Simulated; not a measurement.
# Photoemission of Si(111) with OH, part 3 of 3

What would XPS and angle-resolved spectra of Si(111) with OH look like?

DFT, PBE, plane-wave PAW, scalar-relativistic; PAW set soft_1 (the session's first sound run).

So far. Step 3 (Layer-resolved bands, DOS and potential): The largest force component on a free atom is 0.017 eV/Å, so the atoms are at rest for these settings too.

**8. Shifts from the Z+1 runs**

An atom with a screened core hole acts like the next element, so the difference of two such total energies is the shift between the two sites; positive is more bound. Shifts count from the last listed atom of each element.

| atom | region | replaced by | shell meant | free energy (eV) | shift (eV) |
| --- | --- | --- | --- | --- | --- |
| Si9 | layer 1 | P | 2p | -17776.034 | +0.88 |
| Si12 | layer 1 | P | 2p | -17776.034 | +0.88 |
| Si13 | layer 2 | P | 2p | -17777.047 | -0.14 |
| Si21 | middle | P | 2p | -17776.909 | +0.00 |

The stand-in's nearest image is 7.7 Å away. The method gives no absolute levels and the same shift for every shell of an atom. Sites with equal energies can be equivalent by symmetry.

**9. Other settings**

This step: DFT, PBE, plane-wave PAW, default files, scalar-relativistic; changed: hamiltonian.pseudopotentials = {"kind": "paw", "source": "jth"}, scf.occupations.method = "gaussian", scf.occupations.width = 0.05.

System of this step: Si6H2O. The cell holds 36 atoms: 8 H, 4 O and 24 Si. Its edges and angles: a = 7.679 Å, b = 7.679 Å, c = 24.634 Å, α = 90.0°, β = 90.0°, γ = 60.0°. It derives from Si. How the cell was made: terminated face; group: OH; share of top atoms: 1; rest: H; oxygen in back bonds: 0; lower face: H. Regions: ad, 8 atoms (4 O and 4 H); L1, 4 atoms (4 Si); L2, 4 atoms (4 Si); L3, 4 atoms (4 Si); mid, 4 atoms (4 Si); rest, 12 atoms (8 Si and 4 H). Vacuum lies along c.

Some settings are changed to see whether the read-outs move.

input.yaml

```yaml
crystal:
  lattice:
    - [7.6791796437, 0.0, 0.0]
    - [3.8395898218, 6.6503646517, 0.0]
    - [0.0, 0.0, 24.6337769138]
  atoms:
    - { symbol: H, position: [0.0538299551, 0.0501956295, 0.7186085187] }
    - { symbol: H, position: [0.5538299551, 0.0501956295, 0.7186085187] }
    - { symbol: H, position: [0.0538299551, 0.5501956295, 0.7186085187] }
    - { symbol: H, position: [0.5538299551, 0.5501956295, 0.7186085187] }
    - { symbol: O, position: [-0.0118013152, -0.0125516255, 0.6996814812] }
    - { symbol: O, position: [0.4881986848, -0.0125516255, 0.6996814812] }
    - { symbol: O, position: [-0.0118013152, 0.4874483745, 0.6996814812] }
    - { symbol: O, position: [0.4881986848, 0.4874483745, 0.6996814812] }
[... 24 atom lines left out ...]
    - { symbol: H, position: [0.0, 0.0, 0.284162677] }
    - { symbol: H, position: [0.5, 0.0, 0.284162677] }
    - { symbol: H, position: [0.0, 0.5, 0.284162677] }
    - { symbol: H, position: [0.5, 0.5, 0.284162677] }
kpoints:
  mp_grid: { grid: [3, 3, 1] }
scf:
  occupations: { method: gaussian, width: 0.05 }
  n_extra_bands: 36
hamiltonian:
  xc: pbe
  pseudopotentials: { kind: paw, source: jth }
output:
  forces: true
  write_potential: true
  volumetric_format: []
  dos:
    projected:
      site_lists:
        adsorbate: [4, 0, 5, 1, 6, 2, 7, 3]
        layer_1: [8, 9, 10, 11]
        layer_2: [12, 13, 14, 15]
        layer_3: [16, 17, 18, 19]
        middle: [20, 21, 22, 23]
        other_layers: [24, 25, 26, 27, 28, 29, 30, 31, 32, 33, 34, 35]
    de: 0.05
    e_range: [-30, 12]
    method: { smearing: { sigma: 0.12, scheme: gaussian } }
efield:
  axis: 3
  dipole_correction: true
```

Run with:

```console
$ dft run input.yaml --threads 4 --pin off --max-ram 11264MiB --backend cpu --events-out ev --progress --plain --runs-dir out
```

The job ended after 7 min (4 threads of Intel Xeon at 2.50GHz (Skylake/Cascade Lake), shared host; peak memory 8.5 GiB; 25 min of CPU time).

Numbers from this step:

* free energy: -17655.5392 eV
* Fermi energy: 0.5323 eV
* symmetry operations: 4
* gap on the k-mesh: 0.9467 eV
* share of occupied states in no projected shell: 0.0112 of the occupied states in the window
* ionisation potential, upper face: 4.322 eV
* upper vacuum level less the lowest empty level (Kohn–Sham affinity): 3.375 eV
* ionisation potential, lower face: 4.481 eV

Side by side:

| quantity | this run | base run | difference |
| --- | --- | --- | --- |
| ionisation potential, upper face (eV) | 4.3216 | 4.2929 | 0.0287 |
| upper vacuum level less the lowest empty level (Kohn–Sham affinity) (eV) | 3.3748 | 3.3626 | 0.0122 |
| gap on the k-mesh (eV) | 0.94675 | 0.93039 | 0.0164 |

The ionisation potential, upper vacuum level less the lowest empty level (Kohn–Sham affinity) and gap on the k-mesh move by 0.03 eV at most against the base run, so this change doesn't matter for them.

**10. Outcome**

| Quantity | Value |
| --- | --- |
| ionisation potential | 4.29 eV (upper face; lower face 4.48 eV) |
| electron affinity (Kohn–Sham) | 3.36 eV (slab's lowest empty level against the upper vacuum) |
| Si core shifts among the listed atoms, from the last listed one | -0.14 to +0.88 eV |

**Reading.** The valence top of Si(111) with OH lies 4.29 eV (upper face; lower face 4.48 eV) below the vacuum and the lowest empty level 3.36 eV below the vacuum of the upper face. No level with weight over 0.3 between −3.0 and 3.0 eV at the labelled points has over 60 % of its weight in the top region and under 6 % in the middle, the test used here for a surface state; levels near these limits can still be surface states of a thicker slab. The upper face's value lies 0.19 eV below that of the hydrogen-covered lower face; the difference is the dipole step of the groups. Core shifts by the Z+1 route: Si -0.14 to +0.88 eV. Among the sites run, the most bound Si 2p level is that of Si9 (layer 1), tied with Si12, bonded to 3 Si and 1 O; the least bound, 1.01 eV shallower, that of Si13 (layer 2), bonded to 4 Si. That is the order that electronegative neighbours give as a rule, though screening of the hole enters too. With the next element in place the extra electron enters the lowest empty band of the cell, and its attraction to the stand-in enters the order. At 21.2 eV the valence spectrum has its highest listed peaks within 10.8 eV at 1.8 eV (O 2p), 2.9 eV (O 2p), 4.1 eV (O 2p), 8.0 eV (O 2p) and 9.3 eV (O 2p). At 1486.7 eV the valence spectrum has its highest listed peaks within 13 eV at 1.8 eV (Si 3p), 4.1 eV (mixed, Si 3s leading), 6.5 eV (Si 3s), 8.0 eV (Si 3s) and 9.5 eV (Si 3s). The shell named is the one with most of the intensity, cross sections included, not always the one with most states there. In the main run, from 1486.7 eV towards hard X-rays the Si 3s share grows by 22 points, as its cross section falls more slowly with photon energy than those of the shells it gains on. The spectra rest on a 3×3×1 mesh, so closely spaced maxima can be ripples of the mesh. The slab's own atoms span 7.1 Å, so bulk bands appear as a few quantum-well levels, and states of the two faces can mix. The affinity uses the Kohn–Sham gap, which is too small, so the true affinity is lower and the true ionisation potential usually higher.

[Logs are printed without paths, hosts, clocks, repeated set-up lines and the standing remarks that a program may print on its own settings, such as how far it seeks lower states.]

[Hosts, paths, dates, database ids (printed as entryN), source tags and the programs' standing remarks are cut or masked in the printed files.]

[Maps of the electrostatic potential energy from the program leave out the sawtooth potential of an applied field or a dipole correction, so their vacuum need not be flat; work functions include it.]
